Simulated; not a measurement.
# Calculated records

**Wurtzite SiC, size series (72 atoms): geometry optimisation**

The cell holds 72 atoms: 36 Si and 36 C. Its edges and angles: a = 9.228 Å, b = 9.228 Å, c = 10.096 Å, α = 90.0°, β = 90.0°, γ = 120.0°. It derives from SiC (wurtzite), repeated 3×3×2. wurtzite SiC (a = 3.076 A, c = 5.048 A), 3 x 3 x 2 conventional cells; ideal positions; then relaxed.

```yaml
method: Kohn-Sham DFT, PBE, PAW (set soft_2), plane waves
program: unnamed code
settings_of_one_run: cutoff 420 eV, 1×1×1 k-mesh, Gaussian occupations, smearing width 0.05 eV, threads 4, repeats 1×1×1
cost: 3 runs, 8.1 s in all on 4 threads of Intel Xeon 6975P-C (Granite Rapids), shared host (the runs of this entry)
notes: One k-point samples the zone, so gaps and level spacings can miss the band edges. The program’s warnings: structure snapped to symmetry.
energy_change_in_the_relaxation: -0.771 meV/atom
r_m_s_displacement: 0.0065 Å
largest_displacement: 0.0065 Å
free_energy_per_atom: -443.4498 eV/atom
density: 3.219 g/cm³
pressure: 4.219 GPa
r_m_s_force_component: 0.0017 eV/Å
spacing_of_highest_filled_and_lowest_empty_level: 2.27 eV
wall_time_of_the_3_dft_runs: 8.1 s
```

Relaxation lowers the energy by 0.771 meV/atom and moves atoms by 0.0065 Å r.m.s.; the r.m.s. force component goes from 0.14 to 0.0017 eV/Å. By the final cutoffs no bond was broken or made. From the first step to the last the energy fell by 0.056 eV, and the largest move was 0.007 Å (C6, with 71 other atoms within 2 % of it).

[Logs are printed without paths, hosts, clocks, repeated set-up lines and the standing remarks that a program may print on its own settings, such as how far it seeks lower states.]

[Hosts, paths, dates, database ids (printed as entryN), source tags and the programs' standing remarks are cut or masked in the printed files.]
